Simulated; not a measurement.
# Calculated records

```
! title: CsPbBr3 (model cell, started as cubic perovskite with Pb in the octahedra): from the cell to its phonons
! method: DFT LDA, scalar-relativistic, plane waves, PAW; PAW set soft_1
! program: unnamed code
! settings of one run: cutoff 420 eV, 10×10×10 k-mesh, 2×2×2 q-mesh, fixed occupations, PAW set soft 1
! cost: 6 runs, 12 min in all on 4 threads of Intel Xeon Platinum 8488C (Sapphire Rapids), shared host (the runs of this entry)
! notes: In doubt: the program warns that the response may not be converged on this k-mesh (in some of the runs), which bears on the force constants and all frequencies. The program’s warnings: vibrations at or below zero. Spin-orbit coupling is left out, which can matter for the heavy elements here. The PAW files were made for PBE and serve the other functionals too. The starting cell was built on a prototype and not taken from a measurement, so the phase need not exist. With the macroscopic field of the longitudinal modes the top of the zone-centre spectrum lies at 174 cm⁻¹, against 119 cm⁻¹ without it. [rest of the remark cut]
! space group after relaxation (within 0.01 Å): Pm-3m
! volume per atom: 38.4 Å³
! gap on the k-mesh: 1.17 eV
! highest optical mode at the zone centre (no LO-TO term): 119 cm⁻¹
! top of the zone-centre spectrum with the field: 174 cm⁻¹
! lowest optical zone-centre mode: -19.9 cm⁻¹
! lowest mode on the q mesh (acoustic modes at Γ apart): -35.8 cm⁻¹
! highest frequency on the path or at a solved wavevector: 178 cm⁻¹
! imaginary modes on the 2×2×2 q mesh: yes
CELL_PARAMETERS angstrom
5.76902 0.00000 0.00000
0.00000 5.76902 0.00000
0.00000 0.00000 5.76902
ATOMIC_POSITIONS crystal
Cs 0.00000 0.00000 0.00000
Pb 0.50000 0.50000 0.50000
Br 0.50000 0.50000 0.00000
Br 0.50000 0.00000 0.50000
Br 0.00000 0.50000 0.50000
```

[Logs are printed without paths, hosts, clocks, repeated set-up lines and the standing remarks that a program may print on its own settings, such as how far it seeks lower states.]

[Hosts, paths, dates, database ids (printed as entryN), source tags and the programs' standing remarks are cut or masked in the printed files.]
